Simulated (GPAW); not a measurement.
## A Cu chain with two Cl atoms in line: relaxation, then transmission at several levels

How well does a Cu chain with two Cl atoms in line conduct once its atoms have relaxed, and how much do cheaper levels lose?

Calculated with GPAW 26.7.0; GPAW LCAO, PAW setups; relaxation of the junction within the symmetry of its start, lead ends held, in the first sound run; inputs show where later runs differ.

## Step 1: Starting point

The cell holds 14 atoms: 12 Cu and 2 Cl. Cell: a = 9.000 Å, b = 9.000 Å, c = 31.253 Å, α = 90.0°, β = 90.0°, γ = 90.0°. Regions: left lead, 6 atoms (6 Cu); channel, 2 atoms (2 Cl); right lead, 6 atoms (6 Cu). Vacuum lies along a and b. The structure is stacked along c, and the current runs across the ab planes.

## Step 2: Relaxation

Transmission follows bond lengths closely, so the atoms between the held lead ends are relaxed first, within whatever symmetry the start has.

run.py reads:

```python
import json
from ase import Atoms
from ase.constraints import FixAtoms
from ase.optimize import BFGS
from gpaw import GPAW, FermiDirac

device = Atoms(
    ['Cu', 'Cu', 'Cu', 'Cu', 'Cu', 'Cu', 'Cl', 'Cl', 'Cu', 'Cu', 'Cu', 'Cu', 'Cu', 'Cu'],
    positions=[
        [4.50000, 4.50000, 1.15000],
        [4.50000, 4.50000, 3.45000],
        [4.50000, 4.50000, 5.75000],
        [4.50000, 4.50000, 8.05000],
        [4.50000, 4.50000, 10.35000],
        [4.50000, 4.50000, 12.65000],
        [4.50000, 4.50000, 14.65660],
        [4.50000, 4.50000, 16.59660],
        [4.50000, 4.50000, 18.60320],
        [4.50000, 4.50000, 20.90320],
        [4.50000, 4.50000, 23.20320],
        [4.50000, 4.50000, 25.50320],
        [4.50000, 4.50000, 27.80320],
        [4.50000, 4.50000, 30.10320]],
    cell=[[9.0, 0.0, 0.0], [0.0, 9.0, 0.0], [0.0, 0.0, 31.2532]],
    pbc=True)

device.set_constraint(FixAtoms([0, 1, 2, 3, 4, 9, 10, 11, 12, 13]))
device.calc = GPAW(mode='lcao', basis='dzp', xc='PBE', h=0.18,
                   kpts={'size': (1, 1, 3), 'gamma': True},
                   symmetry={'tolerance': 1e-3, 'extra_ids': [1, 1, 1, 1, 1, 0, 0, 0, 0, 1, 1, 1, 1, 1]},
                   occupations=FermiDirac(0.1), maxiter=250,
                   mixer=dict(beta=0.1, nmaxold=8, weight=100.0),
                   convergence=dict(density=0.0001), txt='relax.txt')
path = []
opt = BFGS(device, maxstep=0.15)
opt.attach(lambda: path.append((device.get_potential_energy(), device.positions.tolist(), device.get_forces().tolist())))
relaxed = bool(opt.run(fmax=0.05, steps=50))
json.dump(dict(relaxed=relaxed, path=path, positions=device.positions.tolist(), moments=device.get_magnetic_moments().tolist(),
               forces=device.get_forces(apply_constraint=False).tolist()), open('result.json', 'w'))
```

Launch:

```
OMP_NUM_THREADS=1 OPENBLAS_NUM_THREADS=1 python run.py
```

What it wrote:

```text
Step          Energy          fmax
BFGS:    0      -16.349953        5.073982
BFGS:    1      -17.004125        2.647183
BFGS:    2      -17.551901        1.590321
BFGS:    3      -17.708624        0.017469
```

Run time: 2.1 min. Hardware: 1 thread of Arm Neoverse V2, shared host; peak memory 1.3 GiB.

This run has no spin polarisation, although Cu can carry a moment.

Relaxation path:

```tsv
step	energy less that of the first step (eV)	largest force (eV/Å)
1	0.0000	5.0740
2	-0.6428	2.6472
3	-1.1771	1.5903
4	-1.3257	0.0175
```

The atoms that moved most (Å):

```tsv
atom	dx	dy	dz	length
Cl8	0.000	0.000	0.209	0.209
Cl7	0.000	0.000	-0.209	0.209
Cu9	0.000	0.000	0.202	0.202
Cu6	0.000	0.000	-0.202	0.202
```

The relaxation lowered the energy of the cell by 1.33 eV (energies extrapolated to zero smearing; the optimiser's log prints free energies). The largest force left on a free atom is 0.017 eV/Å.

## Step 3: Double-zeta polarised basis

The script solves lead and junction separately, takes H and S in the orbital basis, and joins semi-infinite leads through their self-energies; the dzp basis is the working standard.

This step: GPAW LCAO, PAW setups; Landauer transmission from Green's functions with principal layers (ASE), zero bias (GPAW 26.7.0).

run.py reads:

```python
import json
import numpy as np
from ase import Atoms
from ase.transport.calculators import TransportCalculator
from gpaw import GPAW, FermiDirac
from gpaw.lcao.tools import get_lcao_hamiltonian
from scipy.linalg import eigh

# The junction with lead layers at both ends, along the third cell vector
device = Atoms(
    ['Cu', 'Cu', 'Cu', 'Cu', 'Cu', 'Cu', 'Cl', 'Cl', 'Cu', 'Cu', 'Cu', 'Cu', 'Cu', 'Cu'],
    positions=[
        [4.50000, 4.50000, 1.15000],
        [4.50000, 4.50000, 3.45000],
        [4.50000, 4.50000, 5.75000],
        [4.50000, 4.50000, 8.05000],
        [4.50000, 4.50000, 10.35000],
        [4.50000, 4.50000, 12.44840],
        [4.50000, 4.50000, 14.44781],
        [4.50000, 4.50000, 16.80539],
        [4.50000, 4.50000, 18.80480],
        [4.50000, 4.50000, 20.90320],
        [4.50000, 4.50000, 23.20320],
        [4.50000, 4.50000, 25.50320],
        [4.50000, 4.50000, 27.80320],
        [4.50000, 4.50000, 30.10320]],
    cell=[[9.0, 0.0, 0.0], [0.0, 9.0, 0.0], [0.0, 0.0, 31.2532]],
    pbc=True)

# One principal layer of the lead: the first 3 atoms of the device
lead = Atoms(
    ['Cu', 'Cu', 'Cu'],
    positions=[
        [4.50000, 4.50000, 1.15000],
        [4.50000, 4.50000, 3.45000],
        [4.50000, 4.50000, 5.75000]],
    cell=[[9.0, 0.0, 0.0], [0.0, 9.0, 0.0], [0.0, 0.0, 6.9]],
    pbc=True)

settings = dict(mode='lcao', basis='dzp', xc='PBE', h=0.2,
                occupations=FermiDirac(0.1), maxiter=250,
                mixer=dict(beta=0.1, nmaxold=8, weight=100.0),
                convergence=dict(density=0.0001))
energies = np.arange(-2, 2 + 1e-9, 0.025)
eta = 0.0001
n1, n2 = 1, 1
# k and -k transmit alike, so half of the mesh across the current serves
mesh = [(i, j) for i in range(n1) for j in range(n2) if (i, j) <= (-i % n1, -j % n2)]
weights = np.array([1 if (i, j) == (-i % n1, -j % n2) else 2 for i, j in mesh]) / (n1 * n2)

# [... helper functions left out ...]
fermi_lead = ground_state(lead, (1, 1, 16), 'lead.txt')
fermi_device = ground_state(device, (1, 1, 3), 'device.txt')
# [... loop over the mesh left out, but for ...]
        # Shift the lead onto the potential of the device's first layer
        shift = ((H[:, 0, 0] - H0[:, 0, 0]) / S0[0, 0]).real.mean()
# [...]
kT = 8.617333e-5 * 300
bias = [0.1, 0.2, 0.5, 1.0, 1.5, 2.0]
# [... integrals and printing left out ...]
```

What it wrote:

```text
basis functions: device 206, principal layer 45
Fermi level: lead -3.6828 eV, device -3.8818 eV; lead shifted by 0.0022 eV
largest coupling past the next layer 4.59e-05 eV, largest misfit of the first layer 0.033 eV
  E-E_F (eV)   T (one spin)  [channel counts left out]
    -2.000    9.8317e-01
    -1.975    9.8217e-01
    -1.950    9.8146e-01
    -1.925    9.8109e-01
    -1.900    9.8111e-01
    -1.875    9.8154e-01
    -1.850    9.8241e-01
    -1.825    9.8371e-01
    -1.800    9.8544e-01
    -1.775    9.8753e-01
    -1.750    9.8991e-01
    -1.725    1.5744e+00
    -1.700    2.5511e+00
    -1.675    2.9007e+00
    -1.650    2.9849e+00
    -1.625    2.9264e+00
[...]
1.825    1.0568e-01
     1.850    1.0429e-01
     1.875    1.0292e-01
     1.900    1.0159e-01
     1.925    1.0029e-01
     1.950    9.9023e-02
     1.975    9.7780e-02
     2.000    9.6565e-02
conductance at 300 K: 0.86845 G0 a cell; thermopower 14.99 uV/K
current from the zero-bias T(E) at 0.1 V: 6.7547 uA
current from the zero-bias T(E) at 0.2 V: 13.831 uA
current from the zero-bias T(E) at 0.5 V: 45.935 uA
current from the zero-bias T(E) at 1.0 V: 110.67 uA
current from the zero-bias T(E) at 1.5 V: 161.67 uA
current from the zero-bias T(E) at 2.0 V: 201.85 uA
```

The job ended after 39 s (1 thread; peak memory 0.95 GiB).

Numbers from this step:

| Quantity | Value |
| --- | --- |
| conductance | 0.8685 G₀ |
| largest coupling past the next principal layer | 4.59e-5 eV |
| largest misfit of the first principal layer | 0.03306 eV |
| shift that aligns the lead | 0.002215 eV |
| basis functions of the junction | 206 |
| basis functions of a principal layer | 45 |
| transmission at the Fermi level (one spin) | 0.8657 |

One spin. Table of transmission, zone mean by energy, zero at the Fermi level:

energy (eV), transmission, zone mean and a bar:
```
   -2.000       0.98 #########
   -1.900       0.98 #########
   -1.800       0.99 #########
   -1.700       2.55 #########################
   -1.650       2.98 ##############################
   -1.600       2.80 ############################
   -1.500       2.21 ######################
   -1.400       1.74 #################
   -1.300       1.21 ############
   -1.200       1.82 ##################
   -1.100       1.97 ###################
   -1.000       1.93 ###################
   -0.900       1.84 ##################
   -0.800       1.82 ##################
   -0.700       2.00 ####################
   -0.600       2.44 ########################
   -0.500       2.87 #############################
   -0.400       2.98 ##############################
   -0.300       2.91 #############################
   -0.200       2.70 ###########################
   -0.100       0.98 #########
    0.000       0.87 ########
    0.100       0.72 ######
    0.200       0.59 #####
    0.300       0.49 ####
    0.400       0.41 ###
    0.500       0.35 ###
    0.600       0.30 ##
    0.700       0.26 ##
    0.800       0.23 #
    0.900       0.21 #
    1.000       0.19 #
    1.100       0.17 #
    1.200       0.16 #
    1.300       0.15 #
    1.400       0.14 
    1.500       0.13 
    1.600       0.12 
    1.700       0.11 
    1.800       0.11 
    1.900       0.10 
    2.000       0.10
```

Not self-consistent under bias; the bias window is split evenly. Current through one cell, from the zero-bias transmission against bias:

```tsv
bias (V)	current through one cell, from the zero-bias transmission (μA)
0.100	6.75
0.200	13.8
0.500	45.9
1.000	111
1.500	162
2.000	202
```

Table of transmission of the three most open eigenchannels by energy, zero at the Fermi level:

```tsv
energy (eV)	channel 1	channel 2	channel 3
-2.000	0.983	0	0
-1.900	0.981	0	0
-1.800	0.985	1.5e-9	1.5e-9
-1.700	0.995	0.778	0.778
-1.600	0.996	0.900	0.900
-1.500	0.934	0.638	0.638
-1.400	0.650	0.546	0.546
-1.300	0.558	0.558	0.0973
-1.200	0.637	0.590	0.590
-1.100	0.807	0.580	0.580
-1.000	0.869	0.529	0.529
-0.900	0.866	0.486	0.486
-0.800	0.828	0.495	0.495
-0.700	0.826	0.587	0.587
-0.600	0.909	0.765	0.765
-0.500	0.992	0.938	0.938
-0.400	0.996	0.996	0.984
-0.300	0.972	0.972	0.967
-0.200	0.985	0.855	0.855
-0.100	0.977	1.5e-8	1.5e-8
0.000	0.866	0	0
0.100	0.722	0	0
0.200	0.592	0	0
0.300	0.488	0	0
0.400	0.408	0	0
0.500	0.346	0	0
0.600	0.299	0	0
0.700	0.261	0	0
0.800	0.232	0	0
0.900	0.208	0	0
1.000	0.188	0	0
1.100	0.172	0	0
1.200	0.158	0	0
1.300	0.146	0	0
1.400	0.136	0	0
1.500	0.128	0	0
1.600	0.120	0	0
1.700	0.113	0	0
1.800	0.107	0	0
1.900	0.102	0	0
2.000	0.0966	0	0
```

Couplings past the next layer reach 4.6e-5 eV, small enough to drop; the matrix elements of the cell's first layer differ from the bulk lead's by up to 0.033 eV. That layer keeps its own values in the calculation, and only beyond it is the lead taken as perfect. The Fermi levels of lead and junction count from different zeros of potential, one for each periodic cell; with both set to zero, the small remaining shift is what aligns them. By hand: G = 0.8685 × 77.48 μS = 67.3 μS, a resistance of 14.9 kΩ; at 0.1 V a linear junction would pass 6.73 μA, and the integral over the bias window gives 6.75 μA.

## Step 4: Single-zeta polarised basis

The second zeta is dropped, the polarisation orbitals stay.

Changes to run.py since step 3:

```diff
@@ -39,3 +39,3 @@
 
-settings = dict(mode='lcao', basis='dzp', xc='PBE', h=0.2,
+settings = dict(mode='lcao', basis='szp(dzp)', xc='PBE', h=0.2,
                 occupations=FermiDirac(0.1), maxiter=250,
```

What it wrote:

```text
basis functions: device 126, principal layer 27
Fermi level: lead -3.7203 eV, device -3.8933 eV; lead shifted by 0.0055 eV
largest coupling past the next layer 4.61e-05 eV, largest misfit of the first layer 0.030 eV
  E-E_F (eV)   T (one spin)  channels
    -2.000    9.9004e-01    1.0000
    -1.975    9.9041e-01    1.0000
    -1.950    9.9109e-01    1.0000
    -1.925    9.9207e-01    1.0000
    -1.900    9.9330e-01    1.0000
    -1.875    9.9473e-01    1.0000
    -1.850    9.9620e-01    1.0000
    -1.825    9.9752e-01    1.0000
    -1.800    9.9841e-01    1.0000
    -1.775    9.9843e-01    1.0000
    -1.750    9.9698e-01    1.0000
    -1.725    1.4036e+00    3.0000
    -1.700    2.1066e+00    3.0000
    -1.675    2.4140e+00    3.0000
    -1.650    2.6210e+00    3.0000
    -1.625    2.7662e+00    3.0000
[...]
1.825    1.1807e-01    1.0000
     1.850    1.1667e-01    1.0000
     1.875    1.1532e-01    1.0000
     1.900    1.1400e-01    1.0000
     1.925    1.1272e-01    1.0000
     1.950    1.1147e-01    1.0000
     1.975    1.1026e-01    1.0000
     2.000    1.0908e-01    1.0000
conductance at 300 K: 0.89065 G0 a cell; thermopower 20.35 uV/K
current from the zero-bias T(E) at 0.1 V: 7.001 uA
current from the zero-bias T(E) at 0.2 V: 14.953 uA
current from the zero-bias T(E) at 0.5 V: 51.407 uA
current from the zero-bias T(E) at 1.0 V: 117.58 uA
current from the zero-bias T(E) at 1.5 V: 177.6 uA
current from the zero-bias T(E) at 2.0 V: 230.11 uA
```

Elapsed: 34 s, on 1 thread; peak memory 0.93 GiB.

This step gave:

```
conductance                                             : 0.8906 G₀
largest coupling past the next principal layer          : 4.61e-5 eV
largest misfit of the first principal layer             : 0.02967 eV
shift that aligns the lead                              : 0.005518 eV
basis functions of the junction                         : 126
basis functions of a principal layer                    : 27
transmission at the Fermi level (one spin)              : 0.8739
open channels of the lead at the Fermi level (one spin) : 1
```

One spin. Transmission, zone mean against energy, zero at the Fermi level:

```tsv
energy (eV)	transmission, zone mean
-2.000	0.990
-1.900	0.993
-1.800	0.998
-1.700	2.11
-1.600	2.84
-1.500	2.40
-1.400	1.74
-1.300	1.57
-1.275	2.39
-1.200	2.37
-1.100	2.48
-1.000	2.48
-0.900	2.45
-0.800	2.47
-0.700	2.63
-0.600	2.86
-0.500	2.99
-0.475	2.99
-0.400	2.97
-0.300	2.95
-0.200	2.86
-0.100	0.974
0.000	0.874
0.100	0.742
0.200	0.617
0.300	0.514
0.400	0.434
0.500	0.371
0.600	0.321
0.700	0.283
0.800	0.251
0.900	0.226
1.000	0.205
1.100	0.188
1.200	0.173
1.300	0.161
1.400	0.150
1.500	0.141
1.600	0.133
1.700	0.126
1.800	0.120
1.900	0.114
2.000	0.109
```

Crossings of the lead's bands, unfolded to its shortest repeat. Open channels, zone mean against energy, zero at the Fermi level:

```tsv
energy (eV)	open channels, zone mean
-2.000	1
-1.800	1
-1.600	3
-1.400	3
-1.200	4
-1.000	4
-0.800	4
-0.600	6
-0.400	4
-0.200	3
0.000	1
0.200	1
0.400	1
0.600	1
0.800	1
1.000	1
1.200	1
1.400	1
1.600	1
1.800	1
2.000	1
```

Not self-consistent under bias; the bias window is split evenly. Table of current through one cell, from the zero-bias transmission by bias:

```tsv
bias (V)	current through one cell, from the zero-bias transmission (μA)
0.100	7.00
0.200	15.0
0.500	51.4
1.000	118
1.500	178
2.000	230
```

The transmission of the three most open eigenchannels by energy, zero at the Fermi level:

```tsv
energy (eV)	channel 1	channel 2	channel 3
-2.000	0.990	0	0
-1.900	0.993	0	0
-1.800	0.998	8.4e-9	8.4e-9
-1.700	0.986	0.560	0.560
-1.600	0.975	0.975	0.888
-1.500	0.911	0.911	0.574
-1.400	0.797	0.797	0.149
-1.300	0.783	0.783	2.9e-5
-1.200	0.797	0.797	0.780
-1.100	0.897	0.792	0.792
-1.000	0.952	0.766	0.766
-0.900	0.958	0.747	0.747
-0.800	0.940	0.767	0.767
-0.700	0.936	0.845	0.845
-0.600	0.969	0.947	0.947
-0.500	0.997	0.995	0.995
-0.400	0.992	0.990	0.990
-0.300	0.988	0.979	0.979
-0.200	0.993	0.933	0.933
-0.100	0.974	7.0e-6	7.0e-6
0.000	0.874	3.8e-12	3.8e-12
0.100	0.742	0	0
0.200	0.617	0	0
0.300	0.514	0	0
0.400	0.434	0	0
0.500	0.371	0	0
0.600	0.321	0	0
0.700	0.283	0	0
0.800	0.251	0	0
0.900	0.226	0	0
1.000	0.205	0	0
1.100	0.188	0	0
1.200	0.173	0	0
1.300	0.161	0	0
1.400	0.150	0	0
1.500	0.141	0	0
1.600	0.133	0	0
1.700	0.126	0	0
1.800	0.120	0	0
1.900	0.114	0	0
2.000	0.109	0	0
```

The conductance, 0.891 G₀, lies 2.6 % above that of the dzp run.

## Step 5: Minimal basis

One function for each valence shell of the setup, as for a first survey of a large system.

Changes to run.py since step 4:

```diff
@@ -39,3 +39,3 @@
 
-settings = dict(mode='lcao', basis='szp(dzp)', xc='PBE', h=0.2,
+settings = dict(mode='lcao', basis='sz(dzp)', xc='PBE', h=0.2,
                 occupations=FermiDirac(0.1), maxiter=250,
```

What it wrote:

```text
basis functions: device 80, principal layer 18
Fermi level: lead -3.5183 eV, device -3.6641 eV; lead shifted by 0.0005 eV
largest coupling past the next layer 4.64e-05 eV, largest misfit of the first layer 0.019 eV
  E-E_F (eV)   T (one spin)  [channel counts left out]
    -2.000    9.9548e-01
    -1.975    9.9668e-01
    -1.950    9.9790e-01
[...]
1.975    1.8587e-01
     2.000    1.8463e-01
conductance at 300 K: 0.82928 G0 a cell; thermopower 20.14 uV/K
current from the zero-bias T(E) at 0.1 V: 6.5365 uA
current from the zero-bias T(E) at 0.2 V: 14.098 uA
current from the zero-bias T(E) at 0.5 V: 50.802 uA
current from the zero-bias T(E) at 1.0 V: 117.92 uA
current from the zero-bias T(E) at 1.5 V: 180.44 uA
current from the zero-bias T(E) at 2.0 V: 241.12 uA
```

Elapsed: 28 s, on 1 thread; peak memory 0.9 GiB.

Numbers from this step:

* conductance: 0.8293 G₀
* largest coupling past the next principal layer: 4.64e-5 eV
* largest misfit of the first principal layer: 0.01914 eV
* shift that aligns the lead: 5.31e-4 eV
* basis functions of the junction: 80
* basis functions of a principal layer: 18
* transmission at the Fermi level (one spin): 0.8087

One spin. Table of transmission, zone mean by energy, zero at the Fermi level:

```tsv
energy (eV)	transmission, zone mean
-2.000	0.995
-1.900	0.997
-1.800	0.876
-1.700	1.83
-1.600	1.82
-1.500	1.95
-1.400	2.95
-1.300	2.97
-1.200	2.93
-1.100	2.89
-1.000	2.85
-0.900	2.82
-0.800	2.80
-0.700	2.80
-0.600	2.84
-0.500	2.90
-0.400	2.96
-0.300	2.98
-0.200	2.94
-0.100	0.906
0.000	0.809
0.100	0.713
0.200	0.627
0.300	0.554
0.400	0.494
0.500	0.443
0.600	0.401
0.700	0.365
0.800	0.335
0.900	0.279
1.000	0.289
1.100	0.271
1.200	0.255
1.300	0.241
1.400	0.229
1.500	0.219
1.600	0.210
1.700	0.203
1.800	0.196
1.900	0.190
2.000	0.185
```

The conductance, 0.829 G₀, lies 4.5 % below that of the dzp run.

## Step 6: revPBE in the dzp basis: xc = "revPBE"

Back in the dzp basis, the functional changes from PBE to revPBE, to set the spread between functionals beside that between bases.

Changes to run.py since step 5:

```diff
@@ -39,3 +39,3 @@
 
-settings = dict(mode='lcao', basis='sz(dzp)', xc='PBE', h=0.2,
+settings = dict(mode='lcao', basis='dzp', xc='revPBE', h=0.2,
                 occupations=FermiDirac(0.1), maxiter=250,
```

What it wrote:

```text
basis functions: device 206, principal layer 45
Fermi level: lead -3.5473 eV, device -3.7549 eV; lead shifted by 0.0010 eV
largest coupling past the next layer 4.95e-05 eV, largest misfit of the first layer 0.035 eV
  E-E_F (eV)   T (one spin)  [channel counts left out]
    -2.000    9.8308e-01
    -1.975    9.8191e-01
    -1.950    9.8102e-01
[...]
1.975    9.7290e-02
     2.000    9.6079e-02
conductance at 300 K: 0.87429 G0 a cell; thermopower 14.76 uV/K
current from the zero-bias T(E) at 0.1 V: 6.7971 uA
current from the zero-bias T(E) at 0.2 V: 13.893 uA
current from the zero-bias T(E) at 0.5 V: 45.952 uA
current from the zero-bias T(E) at 1.0 V: 110.64 uA
current from the zero-bias T(E) at 1.5 V: 161.08 uA
current from the zero-bias T(E) at 2.0 V: 200.42 uA
```

It took 40 s on 1 thread; peak memory 0.95 GiB.

This step gave:

```yaml
conductance: 0.8743 G₀
largest_coupling_past_the_next_principal_layer: 4.95e-5 eV
largest_misfit_of_the_first_principal_layer: 0.03452 eV
shift_that_aligns_the_lead: 9.71e-4 eV
basis_functions_of_the_junction: 206
basis_functions_of_a_principal_layer: 45
transmission_at_the_fermi_level_one_spin: 0.8723
```

One spin. Transmission, zone mean against energy, zero at the Fermi level:

```tsv
energy (eV)	transmission, zone mean
-2.000	0.983
-1.800	0.984
-1.650	2.98
-1.600	2.76
-1.400	1.75
-1.200	1.77
-1.000	1.89
-0.800	1.77
-0.600	2.41
-0.400	2.97
-0.200	2.71
0.000	0.872
0.200	0.594
0.400	0.407
0.600	0.297
0.800	0.231
1.000	0.187
1.200	0.157
1.400	0.135
1.600	0.119
1.800	0.107
2.000	0.0961
```

The conductance, 0.874 G₀, lies 0.7 % above that of the dzp run.

[end of part 1 of 2]

[Logs are printed without paths, hosts, clocks, repeated set-up lines and the standing remarks that a program may print on its own settings, such as how far it seeks lower states.]

[Hosts, paths, dates, database ids (printed as entryN), source tags and the programs' standing remarks are cut or masked in the printed files.]
